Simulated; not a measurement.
**Scatterers in a Cd chain started as a zigzag**

Which defect blocks the current most, and in which spin?

Calculated with an electronic-structure code; DFT PBE, plane waves, PAW; relaxation of a chain's period, in the first sound run; inputs show where later runs differ.

### 1. Set-up

The cell holds 2 atoms: 2 Cd. Its edges and angles: a = 9.000 Å, b = 7.500 Å, c = 4.831 Å, α = 90.0°, β = 90.0°, γ = 90.0°. Vacuum lies along a and b. The structure's axis is c.

### 2. Relaxation of atoms and period

Band widths follow the bond lengths, so the chain is relaxed first. The atoms and the third cell vector are free; the box across stays fixed as vacuum. Moments are seeded so that a magnetic state can form if it lies lower. A Fermi-Dirac smearing is set since the result may be a metal. The pressure printed is a third of the stress's trace over the whole box, vacuum included; only the stress along the axis is relaxed.

File input.yaml:

```yaml
crystal:
  lattice:
    - [9.0, 0.0, 0.0]
    - [0.0, 7.5, 0.0]
    - [0.0, 0.0, 4.8314892281]
  atoms:
    - { symbol: Cd, position: [0.428640322, 0.5, 0.0], spin: 0.5 }
    - { symbol: Cd, position: [0.571359678, 0.5, 0.5], spin: 0.5 }
magnetization:
  spin_polarized: true
kpoints:
  mp_grid: { grid: [1, 1, 17] }
scf:
  occupations: { method: fermi_dirac, width: 0.05 }
hamiltonian:
  xc: pbe
relax:
  cell: { fix: [a, b, alpha, beta, gamma] }
  max_steps: 60
```

Command:

```bash
> dft run input.yaml --threads 4 --pin off --max-ram 8192MiB --backend cpu --events-out ev --progress --plain --runs-dir out
```

Numbers of over 12 decimals in the logs are rounded to 6 here.

What it wrote:

```text
Engine: dft, aarch64-unknown-linux-gnu
Pseudopotentials: kind: paw
Pseudopotential: Cd, paw, valence charge 20, recommended cutoff 420 eV (normal), Cd.paw
Functional definition: PBE
  parameter kappa = 0.804
  parameter beta = 0.066725
  exchange = pbe_x(kappa = kappa, mu = beta*pi^2/3)
  correlation = pbe_c(beta = beta)
Crystal: 2 atoms, lattice volume = 326.126 Å³
Basis set: ecut = 420 eV, 6367 PW (Γ), exchange–correlation on 128×108×72 points (8 copies of the dense FFT grid, shifted against one another)
Bands: 25, of which v1, the nominal top of the filled ones, is band 20 counted from 1 (19 counted from 0)
Symmetry: 8 space group operations
Space group: Pmma (ITA 51), of the structure as read, at distance tolerance 6.9e-5 Å
Magnetic group: BNS 51.289 (UNI 387), of the structure as read, at distance tolerance 6.9e-5 Å
k-points: 9 of 17
Non-local potential: Cd, projectors of the file, l = 0: 3, l = 1: 2, l = 2: 2, l = 3: 1
PAW form: soft (Blöchl's): semilocal exchange-correlation on the pseudo side does not see the compensation charge
PAW one-centre angular grid: Cd, 590 points (default); XC on 64 Gauss nodes
Initial density: superposition of atomic densities (neutral atoms: chi_scale 0, normalization atom)
Starting moments: Σ|m| = 1 μB on 2 of 2 sites
Initial wavefunctions: pseudopotential atomic-orbital guess
Functional: x = pbe(κ = 0.804, μ = 0.219515), c = pbe(β = 0.066725)
iter 1 solved again at ethr=2.34e-4 eV; its pass at ethr=3.10e-3 eV (dr2=9.35e-2 eV) is discarded
SCF iter   1: F=—  HF=-16507.287310 eV  |F-HF|=—  |Δ(HF+E_count)|=         —  Δρ=1.36e-2 (↑1.36e-2 ↓1.04e-2)  dr2=1.01e-1  dr2_m=4.22e-1  M=0.000 μB ∫|m|=0.064 μB  β_m=0.30  ethr=2.34e-4  ⟨swp⟩=1.0  Hψ=2679  notcnv=0
preconditioner: auto → Resta (q_TF=auto, 1.923 Å⁻¹)  ε∞=2.0  [insulator: Δε(μ)=0.926 eV  Ē_g=10.045 eV  σ=0.050 eV  W_gap=1.00  n_scr=42 (ndim 8)  ℏωp=10.1 eV  f_vac=0.722  D(μ)=0.00/eV (n_scr^D=0)  ε∞_Penn≈2.0  vacuum switching on, ρ_ref=7.3e-3 e/Å³]
spin=Collinear: Resta preconditioning applied to the charge; magnetization (m = ρ↑ − ρ↓) channel mixes plain (no charge-response kernel on spin).
SCF iter   2: F=—  HF=-16507.312943 eV  |F-HF|=—  |Δ(HF+E_count)|=   2.56e-2  Δρ=9.18e-3 (↑9.18e-3 ↓8.02e-3)  dr2=3.73e-2  dr2_m=2.16e-1  M=0.000 μB ∫|m|=0.045 μB  β_m=0.30  ethr=2.34e-4  ⟨swp⟩=2.0  Hψ=602  notcnv=0
SCF iter   3: F=—  HF=-16507.329094 eV  |F-HF|=—  |Δ(HF+E_count)|=   1.62e-2  Δρ=6.37e-3 (↑5.78e-3 ↓6.37e-3)  dr2=5.20e-3  dr2_m=1.09e-1  M=0.000 μB ∫|m|=0.034 μB  β_m=0.30  ethr=9.32e-5  ⟨swp⟩=2.0  Hψ=753  notcnv=0
SCF iter   4: F=—  HF=-16507.339200 eV  |F-HF|=—  |Δ(HF+E_count)|=   1.01e-2  Δρ=4.39e-3 (↑4.39e-3 ↓4.25e-3)  dr2=1.67e-4  dr2_m=5.57e-2  M=0.000 μB ∫|m|=0.025 μB  β_m=0.30  ethr=1.30e-5  ⟨swp⟩=2.5  Hψ=838  notcnv=0
SCF iter   5: F=—  HF=-16507.344380 eV  |F-HF|=—  |Δ(HF+E_count)|=   5.18e-3  Δρ=3.09e-3 (↑3.08e-3 ↓3.09e-3)  dr2=3.99e-5  dr2_m=2.84e-2  M=0.000 μB ∫|m|=0.018 μB  β_m=0.30  ethr=4.19e-7  ⟨swp⟩=2.0  Hψ=666  notcnv=0
SCF iter   6: F=—  HF=-16507.346968 eV  |F-HF|=—  |Δ(HF+E_count)|=   2.59e-3  Δρ=2.20e-3 (↑2.20e-3 ↓2.20e-3)  dr2=6.02e-6  dr2_m=1.45e-2  M=0.000 μB ∫|m|=0.013 μB  β_m=0.30  ethr=9.98e-8  ⟨swp⟩=2.1  Hψ=713  notcnv=0
SCF iter   7: F=—  HF=-16507.348281 eV  |F-HF|=—  |Δ(HF+E_count)|=   1.31e-3  Δρ=1.58e-3 (↑1.57e-3 ↓1.58e-3)  dr2=1.65e-7  dr2_m=7.42e-3  M=0.000 μB ∫|m|=0.010 μB  β_m=0.30  ethr=1.51e-8  ⟨swp⟩=2.1  Hψ=828  notcnv=0
Mixer restart at iter 7: flushing history
spin-set hold released at iteration 7 (site moments contracting): the magnetisation degrees of freedom join the quasi-Newton model from the next iteration; the mixer history was flushed
SCF iter   8: F=—  HF=-16507.348944 eV  |F-HF|=—  |Δ(HF+E_count)|=   6.63e-4  Δρ=1.13e-3 (↑1.13e-3 ↓1.13e-3)  dr2=6.20e-8  dr2_m=3.80e-3  M=0.000 μB ∫|m|=0.007 μB  β_m=0.65  ethr=4.11e-10  ⟨swp⟩=3.0  Hψ=1026  notcnv=0
SCF iter   9: F=—  HF=-16507.349629 eV  |F-HF|=—  |Δ(HF+E_count)|=   6.85e-4  Δρ=1.26e-5 (↑1.10e-5 ↓1.26e-5)  dr2=1.40e-8  dr2_m=4.15e-7  M=-0.000 μB ∫|m|=0.000 μB  β_m=0.82  ethr=1.55e-10  ⟨swp⟩=4.0  Hψ=1310  notcnv=0
SCF iter  10: F=—  HF=-16507.349630 eV  |F-HF|=—  |Δ(HF+E_count)|=   7.08e-7  Δρ=4.15e-6 (↑4.15e-6 ↓2.58e-6)  dr2=8.93e-9  dr2_m=3.28e-8  M=-0.000 μB ∫|m|=0.000 μB  β_m=0.91  ethr=3.51e-11  ⟨swp⟩=4.0  Hψ=1354  notcnv=0
SCF iter  11: F=—  HF=-16507.349630 eV  |F-HF|=—  |Δ(HF+E_count)|=   4.54e-8  Δρ=1.67e-6 (↑1.44e-6 ↓1.67e-6)  dr2=2.24e-8  dr2_m=6.53e-11  M=-0.000 μB ∫|m|=0.000 μB  β_m=0.70  ethr=2.23e-11  ⟨swp⟩=3.5  Hψ=1266  notcnv=0
SCF iter  12: F=-16507.349630 eV  HF=-16507.349630 eV  |F-HF|=4.73e-11  |Δ(HF+E_count)|=   8.45e-9  Δρ=6.29e-8 (↑6.29e-8 ↓6.00e-8)  dr2=2.66e-12  dr2_m=1.10e-11  M=0.000 μB ∫|m|=0.000 μB  ethr=2.23e-11  ⟨swp⟩=3.0  Hψ=1242  notcnv=0
WARN: the starting moments were not kept: the SCF closed with an absolute magnetisation of 3.3e-6 μB, where they sum to 1 μB in size (2 sites). That is at most 0.1 of that sum. Measured as dr2_m measures the in/out step, that magnetisation stands 6.7e-13 eV from none, at or under the dr2_threshold of 1.0e-7 eV: it is no larger than a step whose dr2_m would equal this threshold. The system may hold no moment; this SCF [...]
SCF 1 converged in 12 iterations: F = -16507.349630 eV  dr2 = 2.66e-12
  greatest PAW one-centre occupation: 1.000 electrons in one spin orbital (limit 2), on the Cd atom at site 1 (counted from 0), in its partial waves of l = 0
relax step   1: F+E_penalty+E_count = -16507.34962981 eV  Δ(F+E_penalty+E_count) = +0.000e0 eV  max|allowed force component| = 6.474e-1 eV/Å  Δτ_max = 0.0000 Å  P = +0.697 GPa  Ω = 326.126 Å³  fix = [a, b, alpha, beta, gamma]  reactions: a +0.503, b -0.149 GPa  (12 SCF iters, dr2 threshold 1.00e-7 eV, accepted)
Crystal: 2 atoms, lattice volume = 334.626 Å³
Basis set: ecut = 420 eV, 6539 PW (Γ), exchange–correlation on 128×108×72 points (8 copies of the dense FFT grid, shifted against one another)
Initial density: handed on by an earlier stage of this run
Starting moments: Σ|m| = 1 μB on 2 of 2 sites; this step starts from the density that it was given
Initial wavefunctions: those handed on with the density
iter 1 solved again at ethr=1.63e-5 eV; its pass at ethr=3.10e-3 eV (dr2=6.51e-3 eV) is discarded
SCF iter   1: F=—  HF=-16507.507606 eV  |F-HF|=—  |Δ(HF+E_count)|=         —  Δρ=2.79e-3 (↑2.79e-3 ↓2.64e-3)  dr2=7.05e-3  dr2_m=2.11e-2  M=0.000 μB ∫|m|=0.030 μB  β_m=0.30  ethr=1.63e-5  ⟨swp⟩=2.5  Hψ=2714  notcnv=0
[...]
relax step   8: F+E_penalty+E_count = -16507.60791318 eV  Δ(F+E_penalty+E_count) = -4.907e-4 eV  max|allowed force component| = 8.319e-4 eV/Å  Δτ_max = 0.0374 Å  P = -0.029 GPa  Ω = 368.450 Å³  energy of the carried Pulay correction = -2.005e-3 eV  fix = [a, b, alpha, beta, gamma]  reactions: a +0.054, b -0.153 GPa  (8 SCF iters, accepted)
relax step   9: F+E_penalty+E_count = -16507.60786591 eV  Δ(F+E_penalty+E_count) = +4.727e-5 eV  max|allowed force component| = 3.552e-4 eV/Å  Δτ_max = 0.0254 Å  P = -0.038 GPa  Ω = 371.546 Å³  energy of the carried Pulay correction = -2.138e-3 eV  fix = [a, b, alpha, beta, gamma]  reactions: a +0.047, b -0.153 GPa  (8 SCF iters, accepted)
relax step  10: F+E_penalty+E_count = -16507.61329414 eV  Δ(F+E_penalty+E_count) = -5.428e-3 eV  max|allowed force component| = 6.019e-4 eV/Å  Δτ_max = 0.0000 Å  P = -0.008 GPa  Ω = 371.546 Å³  fix = [a, b, alpha, beta, gamma]  reactions: a +0.051, b -0.149 GPa  stress off target by 7.22e-2 GPa on what of the cell is left free  SCF on the basis re-selected at this cell (its energy is not comparable with the rows above)  (6 SCF iters)
relax step  11: F+E_penalty+E_count = -16507.61833980 eV  Δ(F+E_penalty+E_count) = -5.046e-3 eV  max|allowed force component| = 2.580e-3 eV/Å  Δτ_max = 0.0906 Å  P = -0.011 GPa  Ω = 382.831 Å³  energy of the carried Pulay correction = -4.906e-4 eV  fix = [a, b, alpha, beta, gamma]  reactions: a +0.033, b -0.143 GPa  (8 SCF iters, dr2 threshold 1.30e-8 eV, accepted)
relax step  12: F+E_penalty+E_count = -16507.62540296 eV  Δ(F+E_penalty+E_count) = -7.063e-3 eV  max|allowed force component| = 1.007e-2 eV/Å  Δτ_max = 0.1180 Å  P = -0.027 GPa  Ω = 398.717 Å³  energy of the carried Pulay correction = -1.141e-3 eV  fix = [a, b, alpha, beta, gamma]  reactions: a +0.011, b -0.137 GPa  (8 SCF iters, dr2 threshold 1.43e-8 eV, accepted)
relax step  13: F+E_penalty+E_count = -16507.62939997 eV  Δ(F+E_penalty+E_count) = -3.997e-3 eV  max|allowed force component| = 9.845e-3 eV/Å  Δτ_max = 0.1418 Å  P = -0.053 GPa  Ω = 414.623 Å³  energy of the carried Pulay correction = -1.750e-3 eV  fix = [a, b, alpha, beta, gamma]  reactions: a -0.005, b -0.134 GPa  (9 SCF iters, dr2 threshold 6.34e-9 eV, accepted)
relax step  14: F+E_penalty+E_count = -16507.62970245 eV  Δ(F+E_penalty+E_count) = -3.025e-4 eV  max|allowed force component| = 6.105e-3 eV/Å  Δτ_max = 0.0423 Å  P = -0.055 GPa  Ω = 416.771 Å³  energy of the carried Pulay correction = -1.829e-3 eV  fix = [a, b, alpha, beta, gamma]  reactions: a -0.007, b -0.133 GPa  (8 SCF iters, accepted)
Basis set: ecut = 420 eV, 8147 PW (Γ), exchange–correlation on 128×108×90 points (8 copies of the dense FFT grid, shifted against one another)
iter 1 solved again at ethr=1.15e-6 eV; its pass at ethr=3.10e-3 eV (dr2=4.59e-4 eV) is discarded
SCF iter   1: F=—  HF=-16507.632824 eV  |F-HF|=—  |Δ(HF+E_count)|=         —  Δρ=3.71e-5 (↑3.71e-5 ↓3.71e-5)  dr2=2.70e-6  dr2_m=5.23e-12  M=-0.000 μB ∫|m|=0.000 μB  β_m=0.30  ethr=1.15e-6  ⟨swp⟩=3.1  Hψ=3136  notcnv=0
preconditioner: auto → Resta (q_TF=auto, 1.846 Å⁻¹)  ε∞=1.8  [insulator: Δε(μ)=1.316 eV  Ē_g=9.786 eV  σ=0.050 eV  W_gap=1.00  n_scr=42 (ndim 8)  ℏωp=8.9 eV  f_vac=0.744  D(μ)=0.00/eV (n_scr^D=0)  ε∞_Penn≈1.8  vacuum switching on, ρ_ref=6.9e-3 e/Å³]
spin=Collinear: Resta preconditioning applied to the charge; magnetization (m = ρ↑ − ρ↓) channel mixes plain (no charge-response kernel on spin).
SCF iter   2: F=—  HF=-16507.632805 eV  |F-HF|=—  |Δ(HF+E_count)|=   1.88e-5  Δρ=2.62e-5 (↑2.62e-5 ↓2.62e-5)  dr2=1.29e-6  dr2_m=3.47e-12  M=-0.000 μB ∫|m|=0.000 μB  β_m=0.63  ethr=6.75e-9  ⟨swp⟩=2.1  Hψ=676  notcnv=0
SCF iter   3: F=—  HF=-16507.632820 eV  |F-HF|=—  |Δ(HF+E_count)|=   1.51e-5  Δρ=2.43e-6 (↑2.43e-6 ↓2.42e-6)  dr2=4.53e-8  dr2_m=3.97e-13  M=-0.000 μB ∫|m|=0.000 μB  β_m=0.56  ethr=3.22e-9  ⟨swp⟩=2.0  Hψ=666  notcnv=0
SCF iter   4: F=—  HF=-16507.632820 eV  |F-HF|=—  |Δ(HF+E_count)|=   3.99e-8  Δρ=4.16e-7 (↑4.15e-7 ↓4.16e-7)  dr2=9.39e-10  dr2_m=1.90e-13  M=-0.000 μB ∫|m|=0.000 μB  β_m=0.78  ethr=1.13e-10  ⟨swp⟩=2.0  Hψ=692  notcnv=0
SCF iter   5: F=-16507.632820 eV  HF=-16507.632820 eV  |F-HF|=4.73e-10  |Δ(HF+E_count)|=   3.66e-7  Δρ=4.71e-8 (↑4.71e-8 ↓4.66e-8)  dr2=1.72e-11  dr2_m=3.15e-14  M=-0.000 μB ∫|m|=0.000 μB  ethr=1.00e-12  ⟨swp⟩=4.1  Hψ=2093  notcnv=0
the starting moments were not kept: the SCF closed with an absolute magnetisation of 4.5e-7 μB, where they sum to 1 μB in size (2 sites). That is at most 0.1 of that sum. Measured as dr2_m measures the in/out step, that magnetisation stands 9.4e-15 eV from none, at or under the dr2_threshold of 2.0e-11 eV: it is no larger than a step whose dr2_m would equal this threshold.
SCF 15 converged in 5 iterations: F = -16507.632820 eV  dr2 = 1.72e-11
relax step  15: F+E_penalty+E_count = -16507.63282039 eV  Δ(F+E_penalty+E_count) = -3.118e-3 eV  max|allowed force component| = 6.273e-3 eV/Å  Δτ_max = 0.0000 Å  P = -0.042 GPa  Ω = 416.771 Å³  fix = [a, b, alpha, beta, gamma]  reactions: a -0.006, b -0.132 GPa  stress off target by 1.14e-2 GPa on what of the cell is left free  SCF on the basis re-selected at this cell (its energy is not comparable with the rows above)  (5 SCF iters)
basis re-selected at this cell: Δ(F+E_penalty+E_count) = -3.118e-3 eV, ΔP = +0.013 GPa vs the last step (what re-selecting the basis moved, of the pressure what is left beyond the Pulay correction that the steps carried, after the strain that the cell walked since its last selection, with what the two solves' SCF thresholds leave and, on support functions, any second-order correction that the steps lacked; it is no measure of the basis error at this ecutwfc). The dense FFT grid was sized anew with the basis: this SCF ran on 64×54×45 points, the steps before it on 64×54×40, so part of this shift can come from that change (see relax.cell in the input reference). [rest of the remark cut]
SCF converged after 5 iterations
Magnetization: -0.0000 μB (20.0000 up, 20.0000 down)
Absolute magnetization: 0.0000 μB (∫|ρ↑−ρ↓|, with the PAW one-centre terms)
Spin contamination: 0.0000 ħ² per cell (⟨S²⟩ above its minimum at these occupations)
Per-site moments (μB) at R_I (Å): [(2.6372883640614095e-9, 1.323632), (2.6372881579517897e-9, 1.323632)]
Free energy (F): -16507.632820 eV
Harris-Foulkes:  -16507.632820 eV  (|F-HF|=4.73e-10)
Internal energy: -16507.632820 eV  (E = F + TS)
E sigma→0 (E₀):  -16507.632820 eV
Entropy (-TS):   -0.000001 eV (-0.000 meV/atom)
Fermi energy:    -1.232775 eV
--- Per-component energies (eV) ---
  E_band       = -1411.825160
  E_kinetic    = 1010.405958
  E_local      = -13656.377700  (includes V_loc(G=0)·N_el)
  E_nonlocal   = 63.459946
  E_hartree    = 6345.540583
  E_xc         = -351.155774
  E_vxc        = -439.666573  (∫ρ·V_xc dr)
  E_paw        = -8165.898814  (= ΣΔE_a)
  E_vpaw       = -1080.728135  (= ΣTr[D̂ρ^β])
  E_aug_tail   = 0.000027  (compensation charges beyond the density's cutoff)
  E_ewald      = -1753.607047
  E_smearing   = -0.000001  (= −TS)
  E_closure    = -0.000000  (closes the sum)
  Σ components = -16507.632820   (vs F -16507.632820, Δ=0.00e0)
--- Forces (eV/Å), atoms counted from 1 ---
  atom   1  Cd     0.00627278     0.00000000     0.00000000
  atom   2  Cd    -0.00627278    -0.00000000    -0.00000000
  max |Σ_I F_I| component: 7.83e-28 eV/Å
--- Stress (GPa, compression-positive) ---
       -0.005788      -0.000000       0.000000
       -0.000000      -0.131719      -0.000000
        0.000000      -0.000000       0.011376
  P = ⅓ Tr σ = -0.0420 GPa (-0.420 kbar)
--- Relaxed structure (13 steps of the walk, 12 accepted, 2 SCFs on fresh bases) ---
  F+E_penalty+E_count = -16507.63282039 eV   max|allowed force component| = 6.273e-3 eV/Å   (the final SCF, on the basis selected at the relaxed cell)
  cell:  # Å, volume = 416.7711 Å³
    - [9.0, 0, 0]
    - [0, 7.5, 0]
    - [0, 0, 6.174386]
  atoms:
    - { symbol: Cd, position: [0.451387, 0.500000, 0] }
    - { symbol: Cd, position: [0.548613, 0.500000, 0.500000] }
```

Run time: 31 s. Hardware: 4 threads of Arm Neoverse V2, shared host; peak memory 0.71 GiB; 2 min of CPU time.

Step by step:

```
step  energy less that of the first step (eV)  largest force component (eV/Å)  pressure (GPa)  volume (Å³)
   1                                   0.0000                          0.6474            0.70       326.13
   2                                  -0.1665                          0.3134            0.31       334.63
   3                                  -0.2324                          0.1286            0.12       340.74
   4                                  -0.2507                          0.0430           -0.05       354.68
   5                                  -0.2564                          0.0066            0.00       357.85
   6                                  -0.2578                          0.0028           -0.02       364.08
   7                                  -0.2564                          0.0072           -0.07       378.02
   8                                  -0.2583                          0.0008           -0.03       368.45
   9                                  -0.2582                          0.0004           -0.04       371.55
 10*                                  -0.2637                          0.0006           -0.01       371.55
  11                                  -0.2687                          0.0026           -0.01       382.83
  12                                  -0.2758                          0.0101           -0.03       398.72
  13                                  -0.2798                          0.0098           -0.05       414.62
  14                                  -0.2801                          0.0061           -0.05       416.77
 15*                                  -0.2832                          0.0063           -0.04       416.77
```

Relaxation steps marked * repeat the geometry before them on a plane-wave basis chosen anew for their cell, so energy and pressure can jump there. Relaxation step 7 was tried and not accepted.

The run keeps the 8 symmetry operations that it works with, so distortions that break them were not tested.

```
cell as run  before  after   change
      c (Å)   4.831  6.174  +27.8 %
```

The atoms that moved most (Å, along periodic axes as changes of fractional coordinates times the final cell, across vacuum about the mean position):

```
atom      dx     dy     dz  length
 Cd1   0.205  0.000  0.000   0.205
 Cd2  -0.205  0.000  0.000   0.205
```

The relaxed structure:

```cif
data_structure
_symmetry_space_group_name_H-M 'P 1'
_symmetry_Int_Tables_number 1
_cell_length_a 9.0000
_cell_length_b 7.5000
_cell_length_c 6.1744
_cell_angle_alpha 90.000
_cell_angle_beta 90.000
_cell_angle_gamma 90.000
_cell_volume 416.77
loop_
_atom_site_label
_atom_site_type_symbol
_atom_site_fract_x
_atom_site_fract_y
_atom_site_fract_z
_atom_site_occupancy
Cd1 Cd 0.45139 0.50000 0.00000 1
Cd2 Cd 0.54861 0.50000 0.50000 1
```

This step gave:

```
cell length along the wire : 6.174 Å
```

The cell's length comes to 6.174 Å with no moment. That is +28 % against the start, more than a small adjustment.

The cell grew by 27.8 % in its periodic edges. From the first step to the last the energy fell by 0.283 eV, across changes of basis, and the largest move was 0.20 Å (Cd1 and 1 other atom alike).

(Continued in part 2 of 3.)

[Logs are printed without paths, hosts, clocks, repeated set-up lines and the standing remarks that a program may print on its own settings, such as how far it seeks lower states.]

[Hosts, paths, dates, database ids (printed as entryN), source tags and the programs' standing remarks are cut or masked in the printed files.]
